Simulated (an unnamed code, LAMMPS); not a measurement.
## Structural relaxation of a frame of liquid Al9Ni from 1795 K (100 atoms)

Wanted: the relaxed structure of a frame of liquid Al9Ni from 1795 K (100 atoms) and its electronic structure.

Calculated with the unnamed code; Kohn-Sham DFT, PBE, PAW (set soft_2), plane waves.

## 1. Set-up

The cell holds 100 atoms: 90 Al and 10 Ni. Its edges and angles: a = 12.363 Å, b = 12.363 Å, c = 12.363 Å, α = 90.0°, β = 90.0°, γ = 90.0°. 100 atoms (90 Al, 10 Ni) placed at random at 2.65 g/cm³, melted at 2295 K for 20 ps at fixed volume with the EAM Ni-Al-H potential (Angelo, Moody and Baskes, Modell. Simul. Mater. Sci. Eng. 3, 289 (1995)). Snapshot at the end of a hold of 20 ps at 1795 K and fixed volume.

What the set-up can't give: The starting topology of bonds comes from the classical model.

## 2. Single point at the start

A single point comes first, to see the forces before anything moves.

Contents of input.yaml:

```yaml
crystal:
  lattice:
    - [12.3626, 0.0, 0.0]
    - [0.0, 12.3626, 0.0]
    - [0.0, 0.0, 12.3626]
  atoms:
    - { symbol: Al, position: [0.2991, 0.77586, 0.00061] }
    - { symbol: Al, position: [0.13204, 0.4629, 0.15408] }
    - { symbol: Al, position: [0.04098, 0.31026, 0.88083] }
    - { symbol: Al, position: [0.9343, 0.24657, 0.58013] }
    [... 90 atom lines left out ...]
    - { symbol: Ni, position: [0.27469, 0.67672, 0.45182], spin: 0.6 }
    - { symbol: Ni, position: [0.37006, 0.09855, 0.94556], spin: 0.6 }
    - { symbol: Ni, position: [0.51582, 0.29935, 0.13279], spin: 0.6 }
    - { symbol: Ni, position: [0.042, 0.15762, 0.37758], spin: 0.6 }
    - { symbol: Ni, position: [0.44319, 0.33668, 0.95968], spin: 0.6 }
    - { symbol: Ni, position: [0.48347, 0.55594, 0.27367], spin: 0.6 }
magnetization:
  spin_polarized: true
kpoints:
  mp_grid: { grid: [2, 2, 2] }
hamiltonian:
  xc: pbe
scf:
  occupations: { method: cold, width: 0.15 }
  lower_state_search: "off"
output:
  forces: true
```

On the command line:

```sh
> dft run input.yaml --threads 16 --pin off --max-ram 31232MiB --backend cpu --events-out ev --progress --plain --runs-dir out
```

The job ended after 2.4 min (16 threads of Arm Neoverse V2, shared host; peak memory 25 GiB).

The program notes that starting moments were not kept, it cut back its work space to fit the memory limit and the stability of the SCF solution was not settled.

Numbers from this run:

```
free energy            : -106741.8718 eV
free energy per atom   : -1067.4187 eV/atom
SCF cycles             : 33
r.m.s. force component : 1.008 eV/Å
longest force          : 5.204 eV/Å
Fermi energy           : 6.601 eV
```

The r.m.s. force component of 1.0 eV/Å sets the starting point.

Neighbours are counted within 3.48 Å (Al-Al), 3.48 Å (Al-Ni), 3.48 Å (Ni-Ni), cutoffs set anew for this text.

Length of the force by element and coordination:

| element | coordination | atoms | mean length of the force (eV/Å) | spread | least | most |
| --- | --- | --- | --- | --- | --- | --- |
| Al | all | 90 | 1.48 | 0.970 | 0.211 | 5.20 |
| Al | 6 | 3 | 1.77 | 0.294 | 1.36 | 2.06 |
| Al | 7 | 2 | 1.32 | 0.201 | 1.12 | 1.52 |
| Al | 8 | 20 | 1.48 | 0.828 | 0.211 | 3.00 |
| Al | 9 | 25 | 1.51 | 0.9 | 0.371 | 5.15 |
| Al | 10 | 22 | 1.58 | 1.31 | 0.274 | 5.20 |
| Al | 11 | 12 | 1.35 | 0.951 | 0.363 | 3.89 |
| Al | 12 | 6 | 1.23 | 0.339 | 0.922 | 1.76 |
| Ni | all | 10 | 1.30 | 0.717 | 0.570 | 2.74 |
| Ni | 8 | 1 | 1.55 | 0 | 1.55 | 1.55 |
| Ni | 9 | 2 | 0.906 | 0.150 | 0.756 | 1.06 |
| Ni | 10 | 3 | 1.94 | 0.975 | 0.570 | 2.74 |
| Ni | 11 | 3 | 0.841 | 0.0163 | 0.819 | 0.859 |
| Ni | 12 | 1 | 1.31 | 0 | 1.31 | 1.31 |

## 3. Relaxation

The atoms are relaxed in the fixed cell, aiming at the force tolerance of the input.

input.yaml, as its differences from that of step 2:

```diff
@@ -18 +18,4 @@
   forces: true
+relax:
+  f_tol: 0.05
+  max_steps: 64
```

The job ended after 63 min (16 threads; peak memory 25 GiB; 16 h of CPU time).

The steps of the relaxation (22 of 51):

| step | energy less that of the first step (eV) | largest force component (eV/Å) |
| --- | --- | --- |
| 1 | 0.0000 | 4.2976 |
| 3 | -15.8810 | 0.9607 |
| 6 | -20.9643 | 0.3564 |
| 8 | -22.8731 | 0.2791 |
| 11 | -24.3503 | 0.1462 |
| 13 | -25.1188 | 0.1363 |
| 15 | -25.7178 | 0.1808 |
| 18 | -26.3842 | 0.2395 |
| 20 | -26.9383 | 0.1484 |
| 22 | -27.4380 | 0.1259 |
| 25 | -28.1498 | 0.1171 |
| 27 | -28.4975 | 0.1626 |
| 30 | -28.8862 | 0.1546 |
| 32 | -29.1300 | 0.0876 |
| 34 | -29.2460 | 0.0486 |
| 37 | -29.2979 | 0.0536 |
| 39 | -29.3386 | 0.0603 |
| 41 | -29.4177 | 0.0423 |
| 44 | -29.4964 | 0.1240 |
| 46 | -29.6343 | 0.1048 |
| 49 | -29.7794 | 0.0586 |
| 51 | -29.8060 | 0.0259 |

Relaxation steps 35, 50 were tried and not accepted.

The atoms that moved most (Å):

| atom | dx | dy | dz | length |
| --- | --- | --- | --- | --- |
| Al64 | 0.460 | -0.605 | -2.570 | 2.681 |
| Al83 | 1.880 | 1.658 | 0.149 | 2.512 |
| Al52 | -0.159 | -0.317 | 2.357 | 2.384 |
| Al14 | -1.955 | -0.466 | -0.749 | 2.145 |
| Al34 | 2.094 | 0.401 | -0.201 | 2.142 |
| Al38 | -1.438 | -1.393 | -0.533 | 2.072 |
| Al63 | 1.439 | -1.263 | 0.277 | 1.934 |
| Al25 | -1.795 | -0.358 | 0.546 | 1.910 |

The relaxation changed the energy by -298 meV/atom, and atoms moved by 1.2 Å r.m.s., 2.7 Å at most.

## 4. Structure statistics after relaxation

Bonds before and after, by the cutoffs listed below:

| pair | bonds before | bonds after | mean before (Å) | mean after (Å) | spread before (Å) | spread after (Å) |
| --- | --- | --- | --- | --- | --- | --- |
| Al-Al | 407 | 431 | 2.973 | 2.966 | 0.342 | 0.205 |
| Al-Ni | 91 | 86 | 2.771 | 2.567 | 0.341 | 0.179 |
| Ni-Ni | 6 | 5 | 2.531 | 2.835 | 0.321 | 0.154 |

Density 2.65 g/cm³, 18.89 Å³ an atom.

g(r), total and by pair (bins of 0.1 Å):

| r (Å) | total | Al-Al | Al-Ni | Ni-Ni |
| --- | --- | --- | --- | --- |
| 2.25 | 0.00 | 0.00 | 0.00 | 0.00 |
| 2.35 | 0.16 | 0.00 | 0.90 | 0.00 |
| 2.45 | 1.45 | 0.00 | 8.05 | 0.00 |
| 2.55 | 1.39 | 0.00 | 7.71 | 0.00 |
| 2.65 | 1.29 | 0.57 | 4.33 | 4.36 |
| 2.75 | 3.24 | 3.80 | 0.44 | 7.95 |
| 2.85 | 4.25 | 5.25 | 0.00 | 0.00 |
| 2.95 | 3.08 | 3.71 | 0.19 | 3.40 |
| 3.05 | 1.59 | 1.93 | 0.00 | 3.18 |
| 3.15 | 1.00 | 1.19 | 0.17 | 0.00 |
| 3.25 | 0.46 | 0.56 | 0.00 | 0.00 |
| 3.35 | 0.56 | 0.69 | 0.00 | 0.00 |
| 3.45 | 0.40 | 0.44 | 0.28 | 0.00 |
| 3.55 | 0.26 | 0.32 | 0.00 | 0.00 |
| 3.65 | 0.39 | 0.48 | 0.00 | 0.00 |
| 3.75 | 0.47 | 0.47 | 0.47 | 0.00 |
| 3.85 | 0.34 | 0.40 | 0.00 | 2.06 |
| 3.95 | 0.56 | 0.55 | 0.43 | 3.86 |
| 4.05 | 0.57 | 0.68 | 0.10 | 0.00 |
| 4.15 | 0.84 | 0.82 | 0.87 | 1.73 |
| 4.25 | 1.03 | 0.96 | 1.39 | 0.00 |
| 4.35 | 0.82 | 0.59 | 1.94 | 0.00 |
| 4.45 | 1.23 | 1.10 | 1.86 | 0.00 |
| 4.55 | 1.33 | 0.99 | 2.90 | 1.44 |
| 4.65 | 1.67 | 1.61 | 1.93 | 1.38 |
| 4.75 | 1.31 | 1.38 | 0.89 | 2.67 |
| 4.85 | 1.45 | 1.39 | 1.64 | 2.58 |
| 4.95 | 0.81 | 0.83 | 0.68 | 1.21 |
| 5.05 | 1.01 | 1.02 | 0.98 | 1.17 |
| 5.15 | 0.88 | 0.89 | 0.88 | 0.00 |
| 5.25 | 1.12 | 1.08 | 1.34 | 1.08 |
| 5.35 | 0.98 | 0.93 | 1.17 | 1.06 |
| 5.45 | 1.10 | 1.12 | 1.07 | 0.00 |
| 5.55 | 1.03 | 1.16 | 0.49 | 0.00 |
| 5.65 | 1.08 | 1.20 | 0.58 | 0.95 |
| 5.75 | 0.76 | 0.83 | 0.50 | 0.00 |
| 5.85 | 0.88 | 0.99 | 0.44 | 0.00 |
| 5.95 | 0.99 | 1.05 | 0.76 | 0.00 |
| 6.05 | 0.75 | 0.74 | 0.68 | 2.47 |
| 6.15 | 0.82 | 0.90 | 0.53 | 0.00 |

Bonds by pair of elements; cutoffs follow the first minimum of g(r), held within bounds set by covalent radii, and pairs that aren't listed don't count as bonded:

| pair A-B | cutoff (Å) | bonds | mean length (Å) | spread (Å) | shortest (Å) | B about A | A about B |
| --- | --- | --- | --- | --- | --- | --- | --- |
| Al-Al | 3.58 | 431 | 2.97 | 0.205 | 2.64 | 9.58 | 9.58 |
| Al-Ni | 3.53 | 86 | 2.57 | 0.179 | 2.33 | 0.956 | 8.6 |
| Ni-Ni | 3.58 | 5 | 2.83 | 0.154 | 2.65 | 1 | 1 |

How many atoms have how many bonded neighbours:

| element | mean | 7 | 8 | 9 | 10 | 11 | 12 | 13 | 14 |
| --- | --- | --- | --- | --- | --- | --- | --- | --- | --- |
| Al | 10.5 | 1 | 4 | 18 | 17 | 28 | 18 | 3 | 1 |
| Ni | 9.6 | 0 | 1 | 4 | 3 | 2 | 0 | 0 | 0 |

Bond length by coordination (bonds to H left out):

| element | coordination | atoms | mean bond length (Å) |
| --- | --- | --- | --- |
| Al | 7 | 1 | 2.81 |
| Al | 8 | 4 | 2.89 |
| Al | 9 | 18 | 2.86 |
| Al | 10 | 17 | 2.93 |
| Al | 11 | 28 | 2.94 |
| Al | 12 | 18 | 2.95 |
| Al | 13 | 3 | 3.01 |
| Al | 14 | 1 | 3.06 |
| Ni | 8 | 1 | 2.52 |
| Ni | 9 | 4 | 2.54 |
| Ni | 10 | 3 | 2.62 |
| Ni | 11 | 2 | 2.68 |

With the cutoffs above, 31 % of Al atoms have 11 and 40 % of Ni atoms have 9 bonded neighbours.

## 5. Single point at the relaxed geometry

One more single point at the end of the walk gives the fuller output and checks the residual forces.

Contents of input.yaml:

```yaml
crystal:
  lattice:
    - [12.3626, 0.0, 0.0]
    - [0.0, 12.3626, 0.0]
    - [0.0, 0.0, 12.3626]
  atoms:
    - { symbol: Al, position: [0.26141, 0.77116, 0.01619] }
    - { symbol: Al, position: [0.14241, 0.43957, 0.11831] }
    - { symbol: Al, position: [0.06033, 0.30216, 0.96042] }
    - { symbol: Al, position: [0.99361, 0.25329, 0.59388] }
    [... 90 atom lines left out ...]
    - { symbol: Ni, position: [0.21508, 0.66691, 0.38041], spin: 0.6 }
    - { symbol: Ni, position: [0.38574, 0.15679, 0.89493], spin: 0.6 }
    - { symbol: Ni, position: [0.58045, 0.32248, 0.16479], spin: 0.6 }
    - { symbol: Ni, position: [0.06488, 0.156, 0.43819], spin: 0.6 }
    - { symbol: Ni, position: [0.44468, 0.34227, 0.00018], spin: 0.6 }
    - { symbol: Ni, position: [0.59837, 0.62151, 0.24594], spin: 0.6 }
magnetization:
  spin_polarized: true
kpoints:
  mp_grid: { grid: [2, 2, 2] }
hamiltonian:
  xc: pbe
scf:
  occupations: { method: cold, width: 0.15 }
  lower_state_search: "off"
output:
  forces: true
  stress: true
  populations: intrinsic
  dos:
    method: { smearing: { sigma: 0.08 } }
    de: 0.1
    projected: { site_lists: { Al: [Al], Ni: [Ni] } }
  eigenvalues: true
  write_density: true
  write_potential: true
  volumetric_format: npy
```

Wall time 3 min (16 threads); peak memory 25 GiB.

Numbers from this run:

```
free energy                             : -106771.6778 eV
free energy per atom                    : -1067.7168 eV/atom
SCF cycles                              : 30
pressure                                : -4.963 GPa
r.m.s. force component                  : 0.0073 eV/Å
longest force                           : 0.02914 eV/Å
Fermi energy                            : 6.678 eV
levels partly filled by over 2 per cent : 88
```

States in the cell by windows of 1 eV, zero at the Fermi level; the larger projections on atomic orbitals stand beside the total:

| from (eV) | to (eV) | total up | total down | Al p | Al s | Ni d |
| --- | --- | --- | --- | --- | --- | --- |
| -14 | -11 | 0.0 | 0.0 | 0.0 | 0.0 | 0.0 |
| -11 | -10 | 0.1 | 0.1 | 0.0 | 0.1 | 0.0 |
| -10 | -9 | 4.2 | 4.2 | 2.8 | 4.7 | 0.0 |
| -9 | -8 | 7.5 | 7.5 | 7.4 | 6.8 | 0.0 |
| -8 | -7 | 10.7 | 10.7 | 12.0 | 8.6 | 0.1 |
| -7 | -6 | 12.4 | 12.4 | 14.2 | 9.6 | 0.3 |
| -6 | -5 | 16.2 | 16.2 | 18.7 | 11.9 | 1.1 |
| -5 | -4 | 16.5 | 16.5 | 18.0 | 10.8 | 3.4 |
| -4 | -3 | 24.2 | 24.2 | 23.7 | 11.1 | 12.5 |
| -3 | -2 | 41.2 | 41.2 | 27.7 | 7.4 | 45.9 |
| -2 | -1 | 29.7 | 29.7 | 29.0 | 7.7 | 21.2 |
| -1 | 0 | 22.1 | 22.1 | 28.1 | 9.1 | 5.3 |
| 0 | 1 | 21.6 | 21.6 | 26.2 | 11.2 | 3.0 |
| 1 | 2 | 21.7 | 21.7 | 26.7 | 10.9 | 1.9 |
| 2 | 3 | 26.9 | 26.9 | 33.0 | 12.6 | 1.6 |

The curve was stored every 0.10 eV, coarse against its broadening of 0.08 eV, so these counts are rough.

The stored curve holds about 369 of the 450 electrons; the rest, give or take the few that broadening carries across the Fermi level, lie in deeper levels below its range.

The levels nearest the highest filled one (over half full), pooled over k-points and spins:

| level less the highest filled one (eV) | occupation |
| --- | --- |
| -0.0136 | 0.625 |
| -0.0136 | 0.625 |
| -0.0029 | 0.571 |
| -0.0029 | 0.571 |
| 0 | 0.556 |
| 0 | 0.556 |
| 0.0221 | 0.448 |
| 0.0221 | 0.448 |
| 0.0268 | 0.426 |
| 0.0268 | 0.426 |
| 0.0279 | 0.42 |
| 0.0279 | 0.42 |

Within 0.4 eV of the Fermi level the largest share is Al p (66 % of the projected weight).

## 6. Summary of results

```yaml
energy_change_in_the_relaxation: -298.1 meV/atom
r_m_s_displacement: 1.215 Å
largest_displacement: 2.681 Å
free_energy_per_atom: -1067.7168 eV/atom
pressure: -4.963 GPa
r_m_s_force_component: 0.0073 eV/Å
wall_time_of_the_3_dft_runs: 68 min
```

In words: Relaxation lowers the energy by 298 meV/atom and moves atoms by 1.2 Å r.m.s.; the r.m.s. force component goes from 1.0 to 0.0073 eV/Å. By the final cutoffs 118 of 504 bonded pairs parted and 136 joined. From the first step to the last the energy fell by 29.806 eV, and the largest move was 2.68 Å (Al64). The Ni-Ni bonds change most in mean length: from 2.531 Å (spread 0.321) to 2.835 Å (spread 0.154), and their number from 6 to 5. With the cutoffs above, 31 % of Al atoms have 11 and 40 % of Ni atoms have 9 bonded neighbours. 88 levels are partly filled, by over 2 % (on the run's k-points), as in a metal.

**Limits.** In the spin-polarised runs the search for a state of lower energy was switched off. The network of bonds at the start is that of the classical potential that made the cell; in DFT 118 of its 504 bonded pairs passed out of the cutoffs and 136 came within them. The run was spin polarised, started with 10 parallel moments, ending at 0.0 μB in the cell; the starting moments vanished. The moments were started parallel, whereas the real liquid is a paramagnet at this temperature. The pressure of -5.0 GPa says that the cell would shrink at this level of theory.

[Logs are printed without paths, hosts, clocks, repeated set-up lines and the standing remarks that a program may print on its own settings, such as how far it seeks lower states.]

[Hosts, paths, dates, database ids (printed as entryN), source tags and the programs' standing remarks are cut or masked in the printed files.]
